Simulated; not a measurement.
**TlBi (model cell, started as wurtzite): relaxing the cell for a phonon run**

Wanted: the relaxed cell of TlBi (model cell, started as wurtzite).

Calculated with an electronic-structure code; DFT PBEsol, scalar-relativistic, plane waves, PAW.

The structure was built from a prototype and need not be the compound's stable phase.

### Step 1. The starting structure

The structure is hexagonal, space group P6_3mc (No. 186). Conventional cell: a = 4.889 Å, b = 4.889 Å, c = 7.984 Å, α = 90.00°, β = 90.00°, γ = 120.00°. Nearest to Tl lie 4 Bi at 2.99 Å. Nearest to Bi lie 4 Tl at 2.99 Å. Farther neighbours are not listed.

### Step 2. A coarse first look

A quick single point on a coarse mesh tells whether the cell has a gap and how far it is from rest, which sets the k mesh and smearing that follow.

Contents of input.yaml:

```yaml
crystal:
  lattice:
    - [4.88902, 0.0, 0.0]
    - [-2.44451, 4.23401, 0.0]
    - [0.0, 0.0, 7.98377]
  atoms:
    - { symbol: Tl, position: [0.333333, 0.666667, 0.0] }
    - { symbol: Tl, position: [0.666667, 0.333333, 0.5] }
    - { symbol: Bi, position: [0.333333, 0.666667, 0.375] }
    - { symbol: Bi, position: [0.666667, 0.333333, 0.875] }
kpoints:
  mp_grid: { grid: [6, 6, 2] }
hamiltonian:
  xc: pbesol
scf:
  occupations: { method: gaussian, width: 0.1 }
output:
  forces: true
  stress: true
  eigenvalues: true
```

Run with:

```console
$ dft run input.yaml --threads 4 --pin off --max-ram 7168MiB --backend cpu --events-out ev --progress --plain --runs-dir out
```

Numbers of over 12 decimals in the logs are rounded to 6 here.

The log of the run:

```text
[...]
k-point 0: bands = [... 24 lower, 5.7420, 5.7675, 5.7675, 6.6925, 6.7783, 6.7783, 9.4367, 9.4367, ... 2 higher]
  k-point 1: bands = [... 24 lower, 6.2003, 6.2003, 6.2003, 6.2003, 6.3730, 6.3730, 10.1197, 10.1197, ... 2 higher]
  k-point 2: bands = [... 24 lower, 4.3419, 5.4135, 6.3435, 6.4879, 6.9569, 7.2324, 9.1885, 9.8430, ... 2 higher]
  k-point 13: bands = [... 24 lower, 4.0552, 4.0552, 5.4062, 5.4062, 7.3916, 7.3916, 10.6974, 10.6974, ... 2 higher]
[key lines of the parts left out:]
SCF converged after 6 iterations
Free energy (F): -47074.349666 eV
Fermi energy:    6.555853 eV
P = ⅓ Tr σ = -0.7915 GPa (-7.915 kbar)
```

Wall time 1.3 s (4 threads of Arm Neoverse V2, shared host); peak memory 0.44 GiB.

Numbers from this step:

| Quantity | Value |
| --- | --- |
| pressure | -0.7915 GPa |
| volume per atom | 41.32 Å³ |
| gap on the k-mesh | 0 eV |

The coarse mesh shows no gap and a pressure of -0.8 GPa.

### Step 3. Bringing the structure to rest

The cell and atoms are relaxed, since residual forces and stress would shift the frequencies.

input.yaml, as its differences from that of step 2:

```diff
@@ -11,3 +11,3 @@
 kpoints:
-  mp_grid: { grid: [6, 6, 2] }
+  mp_grid: { grid: [12, 12, 6] }
 hamiltonian:
@@ -20 +20,10 @@
   eigenvalues: true
+  write_density: true
+  write_potential: true
+  elf: true
+  volumetric_format: npy
+relax:
+  adjacent_minimum: "off"
+  f_tol: 0.005
+  max_steps: 80
+  cell: { stress_tol: 0.05 }
```

The log of the run:

```text
[...]
Crystal: 4 atoms, lattice volume = 165.265 Å³
Basis set: ecut = 420 eV, 3249 PW (Γ), exchange–correlation on 72×72×108 points (8 copies of the dense FFT grid, shifted against one another)
Bands: 34, of which v1, the nominal top of the filled ones, is band 28 counted from 1 (27 counted from 0)
Symmetry: 12 space group operations
[...]
k-points: 76 of 864 (time reversal used)
[...]
SCF iter   1: F=—  HF=-47074.316224 eV  |F-HF|=—  |Δ(HF+E_count)|=         —  Δρ=2.20e-3  dr2=1.40e-2  ethr=1.77e-3  ⟨swp⟩=6.1  Hψ=11638  notcnv=0
[...]
SCF iter   6: F=-47074.310364 eV  HF=-47074.310364 eV  |F-HF|=1.40e-9  |Δ(HF+E_count)|=   2.25e-7  Δρ=2.88e-6  dr2=1.52e-8  ethr=1.79e-10  ⟨swp⟩=13.4  Hψ=20323  notcnv=0
SCF 1 converged in 6 iterations: F = -47074.310364 eV  dr2 = 1.52e-8
[...]
relax step   1: F+E_penalty+E_count = -47074.31036373 eV  Δ(F+E_penalty+E_count) = +0.000e0 eV  max|allowed force component| = 6.180e-2 eV/Å  Δτ_max = 0.0000 Å  P = -0.761 GPa  Ω = 165.265 Å³  (6 SCF iters, dr2 threshold 1.00e-7 eV, accepted)
Crystal: 4 atoms, lattice volume = 160.055 Å³
Basis set: ecut = 420 eV, 3063 PW (Γ), exchange–correlation on 72×72×108 points (8 copies of the dense FFT grid, shifted against one another)
[...]
iter 1 solved again at ethr=1.44e-6 eV; its pass at ethr=3.10e-3 eV (dr2=8.06e-4 eV) is discarded
[...]
SCF iter   5: F=-47074.321813 eV  HF=-47074.321813 eV  |F-HF|=7.45e-8  |Δ(HF+E_count)|=   7.92e-7  Δρ=7.36e-6  dr2=1.16e-7  ethr=7.14e-10  ⟨swp⟩=11.7  Hψ=21420  notcnv=0
SCF 2 converged in 5 iterations: F = -47074.321813 eV  dr2 = 1.16e-7
relax step   2: F+E_penalty+E_count = -47074.32181269 eV  Δ(F+E_penalty+E_count) = -1.145e-2 eV  max|allowed force component| = 3.108e-2 eV/Å  Δτ_max = 0.0093 Å  P = +0.187 GPa  Ω = 160.055 Å³  energy of the carried Pulay correction = +8.681e-4 eV  (5 SCF iters, dr2 threshold 4.00e-7 eV, accepted)
Crystal: 4 atoms, lattice volume = 161.047 Å³
Basis set: ecut = 420 eV, 3141 PW (Γ), exchange–correlation on 72×72×108 points (8 copies of the dense FFT grid, shifted against one another)
[...]
SCF iter   4: F=-47074.322402 eV  HF=-47074.322402 eV  |F-HF|=1.83e-8  |Δ(HF+E_count)|=   5.32e-7  Δρ=5.07e-6  dr2=4.48e-8  ethr=2.45e-10  ⟨swp⟩=8.7  Hψ=20960  notcnv=0
SCF 3 converged in 4 iterations: F = -47074.322402 eV  dr2 = 4.48e-8
relax step   3: F+E_penalty+E_count = -47074.32240218 eV  Δ(F+E_penalty+E_count) = -5.895e-4 eV  max|allowed force component| = 1.747e-3 eV/Å  Δτ_max = 0.0036 Å  P = -0.010 GPa  Ω = 161.047 Å³  energy of the carried Pulay correction = +7.008e-4 eV  (4 SCF iters, dr2 threshold 1.37e-7 eV, accepted)
[...]
SCF iter   5: F=-47074.321682 eV  HF=-47074.321682 eV  |F-HF|=1.46e-11  |Δ(HF+E_count)|=  2.91e-11  Δρ=9.26e-8  dr2=1.00e-11  ethr=1.00e-12  ⟨swp⟩=8.1  Hψ=14708  notcnv=0
SCF 4 converged in 5 iterations: F = -47074.321682 eV  dr2 = 1.00e-11
[...]
relax step   4: F+E_penalty+E_count = -47074.32168235 eV  Δ(F+E_penalty+E_count) = +7.198e-4 eV  max|allowed force component| = 1.764e-3 eV/Å  Δτ_max = 0.0000 Å  P = -0.010 GPa  Ω = 161.047 Å³  stress off target by 1.68e-2 GPa  SCF on the basis re-selected at this cell (its energy is not comparable with the rows above)  (5 SCF iters)
basis re-selected at this cell: Δ(F+E_penalty+E_count) = +7.198e-4 eV, ΔP = +0.001 GPa vs the last step (what re-selecting the basis moved, of the pressure what is left beyond the Pulay correction that the steps carried, after the strain that the cell walked since its last selection, with what the two solves' SCF thresholds leave and, on support functions, any second-order correction that the steps lacked; it is no m [...]
SCF converged after 5 iterations
Free energy (F): -47074.321682 eV
[...]
Internal energy: -47074.317699 eV  (E = F + TS)
E sigma→0 (E₀):  -47074.319691 eV
Entropy (-TS):   -0.003983 eV (-0.996 meV/atom)
Fermi energy:    6.911635 eV
[...]
--- Forces (eV/Å), atoms counted from 1 ---
  atom   1  Tl    -0.00000000    -0.00000000    -0.00176435
  atom   2  Tl     0.00000000     0.00000000    -0.00176435
  atom   3  Bi     0.00000000    -0.00000000     0.00176421
  atom   4  Bi     0.00000000     0.00000000     0.00176421
  max |Σ_I F_I| component: 2.79e-7 eV/Å
--- Stress (GPa, compression-positive) ---
       -0.016775       0.000000       0.000000
        0.000000      -0.016775       0.000000
       -0.000000       0.000000       0.004822
  P = ⅓ Tr σ = -0.0096 GPa (-0.096 kbar)
--- Band table (eV; the first three rows and the last of 76) ---
  k-point 0: bands = [... 24 lower, 6.0279, 6.0551, 6.0551, 7.0378, 7.0964, 7.0964, 9.7641, 9.7641, ... 2 higher]
  k-point 1: bands = [... 24 lower, 6.1060, 6.1094, 6.1094, 7.0015, 7.0015, 7.0962, 9.8568, 9.8638, ... 2 higher]
  k-point 2: bands = [... 24 lower, 6.2654, 6.2654, 6.3333, 6.7704, 6.7704, 7.0058, 10.0510, 10.1200, ... 2 higher]
  k-point 75: bands = [... 24 lower, 4.2575, 4.2575, 5.6833, 5.6833, 7.7339, 7.7339, 11.0238, 11.0238, ... 2 higher]
--- Relaxed structure (3 steps of the walk, 3 accepted, 1 SCFs on fresh bases) ---
  F+E_penalty+E_count = -47074.32168235 eV   max|allowed force component| = 1.764e-3 eV/Å   (the final SCF, on the basis selected at the relaxed cell)
  cell:  # Å, volume = 161.0465 Å³
    - [4.844618, 0.0, -4.5229540469940294e-18]
    - [-2.422309, 4.195562, 2.2614770234970147e-18]
    - [-7.385989087598535e-18, 0, 7.923220]
  atoms:
    - { symbol: Tl, position: [0.333333, 0.666667, -0.00070365] }
    - { symbol: Tl, position: [0.666667, 0.333333, 0.499296] }
    - { symbol: Bi, position: [0.333333, 0.666667, 0.375704] }
    - { symbol: Bi, position: [0.666667, 0.333333, 0.875704] }
```

The job ended after 32 s (4 threads; peak memory 0.69 GiB).

The steps of the relaxation:

| step | energy less that of the first step (eV) | largest force component (eV/Å) | pressure (GPa) | volume (Å³) |
| --- | --- | --- | --- | --- |
| 1 | 0.0000 | 0.0618 | -0.76 | 165.27 |
| 2 | -0.0114 | 0.0311 | 0.19 | 160.06 |
| 3 | -0.0120 | 0.0017 | -0.01 | 161.05 |
| 4* | -0.0113 | 0.0018 | -0.01 | 161.05 |

Relaxation steps marked * repeat the geometry before them on a plane-wave basis chosen anew for their cell, so energy and pressure can jump there.

Forces are held to the 12 operations that the run works with; a distortion that breaks them can't arise in this run.

| conventional cell, symmetrised | before | after | change |
| --- | --- | --- | --- |
| a (Å) | 4.889 | 4.845 | -0.9 % |
| b (Å) | 4.889 | 4.845 | -0.9 % |
| c (Å) | 7.984 | 7.923 | -0.8 % |
| volume (Å³/atom) | 41.32 | 40.26 | -2.6 % |

The relaxed structure:

```xyz
4
Lattice="4.8446 0.0000 0.0000 -2.4223 4.1956 0.0000 0.0000 0.0000 7.9232" Properties=species:S:1:pos:R:3 pbc="T T T"
Tl    0.0000    2.7970   -0.0056
Tl    2.4223    1.3985    3.9560
Bi    0.0000    2.7970    2.9768
Bi    2.4223    1.3985    6.9384
```

This step gave:

```
pressure        : -0.009576 GPa
volume per atom : 40.26 Å³
```

ELF in the ac plane at fractional y = 0.333, with atoms of Tl and Bi within 0.2 Å of it. It is the smooth field of the valence electrons, not physical close to the nuclei.

Ten even steps from '0' (0.01) to '9' (0.45), each cell a mean:
```
66666899978999
75557998423899
75446998232699
63236999424899
52114899978998
31002689999996
10001368999874
10001356677664
31112467777765
43334678423776
66666676100586
78887777201676
89998767756767
89998767888767
89998655676556
68887533343334
45664211000112
23432100000001
23332111111111
34554334555433
56665568999865
66666799999997
```
Columns run along a (4.8 Å), rows up along c (7.9 Å). Atoms in or near the plane, at fractional coordinates: Tl at (0.67, 0.50), Bi at (0.67, 0.88).

Electrostatic potential energy in the ac plane at fractional y = 0.333, with atoms of Tl and Bi within 0.2 Å of it. With pseudopotentials it is smooth inside the atoms' cores, unlike the true potential.

Ten even steps from '0' (-62 eV) to '9' (11 eV), each cell a mean:
```
99999987423689
99999984000379
99999973000179
99999984000379
99999987424689
99999999878899
99999999999999
99999999888999
99999998655799
99999985333589
99999974333379
99999984333479
99999987434689
99999998777899
99999999999999
99999999999999
99999999999999
99999999999999
99999999999999
99999999999999
99999999999999
99999998878899
```
Columns run along a (4.8 Å; values clipped at the 3rd and 97th percentile), rows up along c (7.9 Å). Atoms in or near the plane, at fractional coordinates: Tl at (0.67, 0.50), Bi at (0.67, 0.88).

Valence density in the ac plane at fractional y = 0.333, with atoms of Tl and Bi within 0.2 Å of it. It is the smooth field of the valence electrons, not physical close to the nuclei.

Ten steps, logarithmic in the rise over the least value, from '_' (0.0 e/Å³) to '@' (8.0 e/Å³), each cell a mean:
```
::::::::::::--++**####++--::
::........::==**%%@@%%##==::
..........::==##@@@@@@##++::
..______..::==**%%@@%%##==::
__________..--==**##**++--..
__________..::--======--::..
____________..::------::..__
____________..::--==----....
__________..::==++****==--..
..______....--**##%%%%**==::
..........::==**@@@@@@##++::
::........::==**%%@@%%##==::
::::::::::::--++**####++--::
::::::::::::::--==++==--::::
....::::........::::::......
..........__________________
____..______________________
____________________________
____________________________
__......____________________
................::::::......
..::::::....::----====--::..
```
Columns run along a (4.8 Å), rows up along c (7.9 Å). Atoms in or near the plane, at fractional coordinates: Tl at (0.67, 0.50), Bi at (0.67, 0.88).

In this step the volume went from 41.32 to 40.26 Å³/atom.

### Step 4. Tight relaxation

Phonons need a cell at rest on their own settings, so the relaxation is repeated with tight tolerances on forces and stress, using the mesh and the filling of the phonon run that follows.

Contents of input.yaml:

```yaml
crystal:
  lattice:
    - [4.8446175881, 0.0, 0.0]
    - [-2.4223087941, 4.195561903, 0.0]
    - [0.0, 0.0, 7.9232198341]
  atoms:
    - { symbol: Tl, position: [0.3333333333, 0.6666666667, -0.00070365] }
    - { symbol: Tl, position: [0.6666666667, 0.3333333333, 0.49929635] }
    - { symbol: Bi, position: [0.3333333333, 0.6666666667, 0.37570365] }
    - { symbol: Bi, position: [0.6666666667, 0.3333333333, 0.87570365] }
kpoints:
  mp_grid: { grid: [12, 12, 6] }
hamiltonian:
  xc: pbesol
scf:
  occupations: { method: methfessel_paxton, width: 0.2 }
output:
  forces: true
  stress: true
  eigenvalues: true
relax:
  adjacent_minimum: "off"
  f_tol: 0.001
  max_steps: 60
  cell: { stress_tol: 0.01 }
```

The log of the run:

```text
[...]
Crystal: 4 atoms, lattice volume = 161.047 Å³
Basis set: ecut = 420 eV, 3141 PW (Γ), exchange–correlation on 72×72×108 points (8 copies of the dense FFT grid, shifted against one another)
Bands: 34, of which v1, the nominal top of the filled ones, is band 28 counted from 1 (27 counted from 0)
[... 1 set-up line as in the run before ...]
[...]
--- Relaxed structure (3 steps of the walk, 3 accepted, 1 SCFs on fresh bases) ---
[...]
cell:  # Å, volume = 160.9714 Å³
    - [4.843837, 2.8862893773522874e-11, 0]
    - [-2.421919, 4.194886, 0]
    - [0, 0, 7.922076]
  atoms:
    - { symbol: Tl, position: [0.333333, 0.666667, -0.00074038] }
    - { symbol: Tl, position: [0.666667, 0.333333, 0.499260] }
    - { symbol: Bi, position: [0.333333, 0.666667, 0.375740] }
    - { symbol: Bi, position: [0.666667, 0.333333, 0.875740] }
[key lines of the parts left out:]
SCF converged after 5 iterations
Free energy (F): -47074.319550 eV
Fermi energy:    6.919309 eV
P = ⅓ Tr σ = 0.0000 GPa (0.000 kbar)
```

The job ended after 28 s (4 threads; peak memory 0.67 GiB; 1.8 min of CPU time).

Little changed from the start: no atom moved by 0.005 Å and no cell edge by 0.1 %.

Numbers from this step:

```
pressure        : 1.02e-5 GPa
volume per atom : 40.24 Å³
```

The largest force component left is 0.0081 meV/Å and the pressure is 0.000 GPa, within the tolerances set. The cell now holds 40.24 Å³/atom.

### Step 5. Outcome

```
space group after relaxation (within 0.01 Å) : P6_3mc
lattice constant a                           : 4.844 Å
lattice constant b                           : 4.844 Å
lattice constant c                           : 7.922 Å
volume per atom                              : 40.2 Å³
```

What this shows: The largest force component left is 0.0081 meV/Å and the pressure is 0.000 GPa, within the tolerances set. The cell now holds 40.24 Å³/atom. The relaxation keeps the symmetry of its start, so it says nothing on stability against lower symmetry. Spin-orbit coupling is left out, which can matter for the heavy elements here. The starting cell was built on a prototype and not taken from a measurement, so the phase need not exist.

[Logs are printed without paths, hosts, clocks, repeated set-up lines and the standing remarks that a program may print on its own settings, such as how far it seeks lower states.]

[Hosts, paths, dates, database ids (printed as entryN), source tags and the programs' standing remarks are cut or masked in the printed files.]
